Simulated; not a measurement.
# Simulated STM of Rh(211), part 3 of 3

Wanted: filled- and empty-state images of Rh(211).

Plane-wave DFT, PBE, built-in PAW (the session's first sound run).

So far. Step 2 (Relaxing the slab): The work function of the upper face is 4.87 eV. Step 3 (Band densities for the images): Over the biases and setpoints the corrugation runs from 0.54 to 1.1 Å.

## Step 4: The same run with other settings

Level of this step: plane-wave DFT, PBE, built-in PAW; Tersoff-Hamann images.

A run with a changed input: it repeats the earlier run that gave the images with kpoints.mp_grid.grid from [22, 10, 1] to [6, 3, 1]; its output block differs too.

The input, input.yaml:

```yaml
crystal:
  lattice:
    - [2.68700577, 0.0, 0.0]
    - [0.0, 6.58179307, 0.0]
    - [0.0, 0.0, 25.5323892707]
  atoms:
    - { symbol: Rh, position: [0.5, 0.0, 0.3329104813] }
    - { symbol: Rh, position: [0.0, 0.66666667, 0.3632903938] }
    - { symbol: Rh, position: [0.5, 0.33333333, 0.3936703063] }
    - { symbol: Rh, position: [0.0, 0.0, 0.4240502188] }
    - { symbol: Rh, position: [0.5, 0.6627436009, 0.4547089325] }
    - { symbol: Rh, position: [0.0, 0.3295824721, 0.4855133678] }
    - { symbol: Rh, position: [0.5, -0.0011601691, 0.5159671336] }
    - { symbol: Rh, position: [0.0, 0.6672594746, 0.5451813323] }
    - { symbol: Rh, position: [0.5, 0.3293497126, 0.5763206059] }
    - { symbol: Rh, position: [0.0, -0.0050324037, 0.6101731923] }
    - { symbol: Rh, position: [0.5, 0.6628267782, 0.6361531338] }
    - { symbol: Rh, position: [0.0, 0.3342775161, 0.6648727374] }
kpoints:
  mp_grid: { grid: [6, 3, 1] }
hamiltonian:
  xc: pbe
scf:
  occupations: { method: fermi_dirac, width: 0.05 }
  convergence: { dr2_threshold: 1.0e-09 }
  n_extra_bands: 25
efield:
  axis: 3
  dipole_correction: true
  ramp_position: 0.97
  ramp_width: 0.06
output:
  band_densities: [{ e_range: [-0.7, 0] }, { e_range: [0, 0.7] }]
  write_potential: true
  write_density: true
  volumetric_format: npy
```

Run with:

```sh
dft run input.yaml --threads 4 --pin off --max-ram 6144MiB --backend cpu --events-out ev --progress --plain --runs-dir out
```

Numbers of over 12 decimals in the logs are rounded to 6 here.

What it wrote:

```text
[...]
Crystal: 12 atoms, lattice volume = 451.548 Å³
Basis set: ecut = 420 eV, 8817 PW (Γ)
Bands: 127, of which v1, the nominal top of the filled ones, is band 102 counted from 1 (101 counted from 0)
Symmetry: 2 space group operations
[...]
k-points: 8 of 18 (time reversal used)
[...]
SCF iter   1: F=—  HF=-76829.245497 eV  |F-HF|=—  |Δ(HF+E_count)|=         —  Δρ=6.83e-3  dr2=3.26e-1  ethr=1.77e-3  p=-0.006 e·Å  D=-2.56e-3 V/Å  ΔV_dip=0.07 eV  dr2_dipole=4.96e-3  V_vac-E_F(+/−)=4.75/4.69 eV  ⟨swp⟩=7.9  Hψ=4494  notcnv=0  defer=45
[...]
SCF iter  11: F=-76829.244104 eV  HF=-76829.244104 eV  |F-HF|=4.66e-10  |Δ(HF+E_count)|=   3.42e-9  Δρ=1.99e-7  dr2=3.54e-10  ethr=1.00e-12  p=-0.003 e·Å  D=-1.35e-3 V/Å  ΔV_dip=0.03 eV  dr2_dipole=5.18e-13  V_vac-E_F(+/−)=4.81/4.77 eV  ⟨swp⟩=14.6  Hψ=3349  notcnv=0
SCF 1 converged in 11 iterations: F = -76829.244104 eV  dr2 = 3.54e-10
[...]
SCF converged after 11 iterations
Free energy (F): -76829.244104 eV
[...]
Internal energy: -76829.067632 eV  (E = F + TS)
E sigma→0 (E₀):  -76829.155868 eV
Entropy (-TS):   -0.176472 eV (-14.706 meV/atom)
Fermi energy:    5.111581 eV
Dipole field:    D = -0.001349 V/Å  (p = -0.003367 e·Å, saw-weighted, corrected)
Work function:   Φ+ = 4.8093 eV   Φ− = 4.7748 eV
[...]
--- Band table (eV; the first three rows and the last of 8) ---
  k-point 0: bands = [... 98 lower, 4.5644, 4.6834, 4.7663, 4.8277, 4.8642, 5.0387, 5.2134, 5.3750, ... 21 higher]
  k-point 1: bands = [... 98 lower, 4.6763, 4.6908, 4.8356, 4.9118, 4.9246, 5.0704, 5.1559, 5.1593, ... 21 higher]
  k-point 2: bands = [... 98 lower, 4.4467, 4.4931, 4.6196, 4.6859, 4.7255, 4.8374, 5.1153, 5.2356, ... 21 higher]
  k-point 7: bands = [... 98 lower, 5.3466, 5.3651, 5.6021, 5.6133, 5.7449, 5.7481, 5.9169, 5.9192, ... 21 higher]
--- Band densities, each state counted as filled ---
  window                                       electrons  max residual (eV)  cut levels
  e_range: [-0.7, 0]                           16.000000             3.6e-6           0
  e_range: [0, 0.7]                            15.333333             2.2e-4           0
```

It took 18 s on 4 threads of Arm Neoverse V2, shared host; peak memory 1.4 GiB; 68 s of CPU time.

```tsv
quantity	this run	earlier run	difference
work function, upper face (eV)	4.809	4.873	-0.064
work function, lower face (eV)	4.775	4.840	-0.065
dipole along the normal (e·Å)	-0.003367	-0.003293	-7.4e-5
decay constant at -0.7 V (Å⁻¹)	1.275	1.238	0.037
corrugation at -0.7 V, setpoint from 3 Å (Å)	1.057	1.045	0.012
decay constant at +0.7 V (Å⁻¹)	1.119	1.131	-0.012
corrugation at +0.7 V, setpoint from 3 Å (Å)	0.9751	1.057	-0.082
```

What moves beyond 0.01 in its unit (for the dipole 0.5 % and 5e-5 e·Å, for corrugations under 0.1 Å a tenth of their size): corrugation at +0.7 V, setpoint from 3 Å (-0.082 Å), work function, lower face (-0.065 eV), work function, upper face (-0.0642 eV), decay constant at -0.7 V (+0.0367 Å⁻¹) and dipole along the normal (-7.44e-05 e·Å), among others.

The change shows in the results, which are not taken further.

## Step 5: The same run with other settings

Another changed input: it repeats the earlier run that gave the images with efield.dipole_correction from true to false and efield.amplitude to 0.05; its output block differs too.

Edit input.yaml of step 4 so:

```diff
@@ -19,3 +19,3 @@
 kpoints:
-  mp_grid: { grid: [6, 3, 1] }
+  mp_grid: { grid: [22, 10, 1] }
 hamiltonian:
@@ -28,5 +28,6 @@
   axis: 3
-  dipole_correction: true
+  dipole_correction: false
   ramp_position: 0.97
   ramp_width: 0.06
+  amplitude: 0.05
 output:
```

What it wrote:

```text
[...]
Crystal: 12 atoms, lattice volume = 451.548 Å³
Basis set: ecut = 420 eV, 8817 PW (Γ)
Bands: 127, of which v1, the nominal top of the filled ones, is band 102 counted from 1 (101 counted from 0)
Symmetry: 2 space group operations
[...]
k-points: 72 of 220 (time reversal used)
[...]
SCF iter   1: F=—  HF=-76829.690267 eV  |F-HF|=—  |Δ(HF+E_count)|=         —  Δρ=2.06e-2  dr2=3.39e1  ethr=1.77e-3  p=-0.006 e·Å  V_vac-E_F(+/−)=5.26/4.09 eV  ⟨swp⟩=8.1  Hψ=42262  notcnv=0  defer=436
[...]
SCF iter  11: F=-76829.465756 eV  HF=-76829.465756 eV  |F-HF|=6.11e-10  |Δ(HF+E_count)|=   4.92e-9  Δρ=2.52e-7  dr2=4.58e-10  ethr=1.00e-12  p=0.089 e·Å  V_vac-E_F(+/−)=5.37/4.29 eV  ⟨swp⟩=14.8  Hψ=39949  notcnv=0
SCF 1 converged in 11 iterations: F = -76829.465756 eV  dr2 = 4.58e-10
[...]
SCF converged after 11 iterations
Free energy (F): -76829.465756 eV
[...]
Internal energy: -76829.314841 eV  (E = F + TS)
E sigma→0 (E₀):  -76829.390298 eV
Entropy (-TS):   -0.150915 eV (-12.576 meV/atom)
Fermi energy:    5.083927 eV
Dipole field:    D = 0.035857 V/Å  (p = 0.089479 e·Å, saw-weighted)
Work function:   not extracted (applied field tilts the vacuum); planar V_es + V_field profile in the machine report
[...]
--- Band table (eV; the first three rows and the last of 72) ---
  k-point 0: bands = [... 98 lower, 4.5236, 4.6407, 4.6991, 4.7858, 4.8144, 4.9821, 5.1590, 5.3134, ... 21 higher]
  k-point 1: bands = [... 98 lower, 4.4835, 4.6382, 4.7526, 4.7854, 4.9496, 5.0029, 5.1802, 5.3006, ... 21 higher]
  k-point 2: bands = [... 98 lower, 4.4986, 4.7385, 4.7788, 4.8682, 4.9245, 5.0283, 5.2023, 5.2566, ... 21 higher]
  k-point 71: bands = [... 98 lower, 5.3507, 5.3540, 5.6086, 5.6163, 5.6988, 5.7161, 5.8520, 5.8657, ... 21 higher]
--- Band densities, each state counted as filled ---
  window                                       electrons  max residual (eV)  cut levels
  e_range: [-0.7, 0]                           14.236364             4.4e-6           0
  e_range: [0, 0.7]                            14.900000             4.7e-4           0
```

Wall time 3.1 min (4 threads); peak memory 4.2 GiB.

```tsv
quantity	this run	earlier run	difference
dipole along the normal (e·Å)	0.08948	-0.003293	0.093
decay constant at -0.7 V (Å⁻¹)	1.270	1.238	0.032
corrugation at -0.7 V, setpoint from 3 Å (Å)	1.031	1.045	-0.015
decay constant at +0.7 V (Å⁻¹)	1.166	1.131	0.035
corrugation at +0.7 V, setpoint from 3 Å (Å)	1.042	1.057	-0.016
```

The applied field differs between the two, so the dipoles differ in any case.

With the dipole correction off, the periodic images add a field of their own to the typed one.

Besides the dipole, what moves beyond 0.01 in its unit (for the dipole 0.5 % and 5e-5 e·Å, for corrugations under 0.1 Å a tenth of their size): decay constant at +0.7 V (+0.0349 Å⁻¹), decay constant at -0.7 V (+0.0316 Å⁻¹), corrugation at +0.7 V, setpoint from 3 Å (-0.0156 Å) and corrugation at -0.7 V, setpoint from 3 Å (-0.0146 Å).

These numbers are not those of the isolated slab.

## Step 6: What came out

| Property | Result |
| --- | --- |
| work function | 4.87 eV |
| filled states, sample bias -0.2 V, setpoint the mean density at 3 Å | corrugation 1.0 Å, highest over Rh |
| filled states, sample bias -0.2 V, setpoint the mean density at 5 Å | corrugation 0.60 Å, highest over Rh |
| filled states, sample bias -0.7 V, setpoint the mean density at 3 Å | corrugation 1.0 Å, highest over Rh |
| filled states, sample bias -0.7 V, setpoint the mean density at 5 Å | corrugation 0.61 Å, highest over Rh |
| filled states, sample bias -1.5 V, setpoint the mean density at 3 Å | corrugation 0.89 Å, highest over Rh |
| filled states, sample bias -1.5 V, setpoint the mean density at 5 Å | corrugation 0.54 Å, highest over Rh |
| empty states, sample bias +0.2 V, setpoint the mean density at 3 Å | corrugation 1.1 Å, highest over Rh |
| empty states, sample bias +0.2 V, setpoint the mean density at 5 Å | corrugation 0.66 Å, highest over Rh |
| empty states, sample bias +0.7 V, setpoint the mean density at 3 Å | corrugation 1.1 Å, highest over Rh |
| empty states, sample bias +0.7 V, setpoint the mean density at 5 Å | corrugation 0.58 Å, highest over Rh |
| empty states, sample bias +1.5 V, setpoint the mean density at 3 Å | corrugation 0.96 Å, highest over Rh |
| empty states, sample bias +1.5 V, setpoint the mean density at 5 Å | corrugation 0.54 Å, highest over Rh |

In words: The bright spots lie over Rh in the filled states and over Rh in the empty states, with corrugations from 0.54 to 1.1 Å. Between 3 and 5 Å the density falls as exp(−2κz) with κ from 1.08 to 1.26 Å⁻¹, so the current drops by a factor of 8.7 to 12 per ångström. On this stepped face the corrugation is mostly the profile of the step. The Tersoff-Hamann model takes an s-wave tip and leaves out forces between tip and sample. The in-plane cell was held at the value typed in, not relaxed. Spin-orbit coupling is left out, which matters for the bands of elements this heavy.

[Logs are printed without paths, hosts, clocks, repeated set-up lines and the standing remarks that a program may print on its own settings, such as how far it seeks lower states.]

[Hosts, paths, dates, database ids (printed as entryN), source tags and the programs' standing remarks are cut or masked in the printed files.]
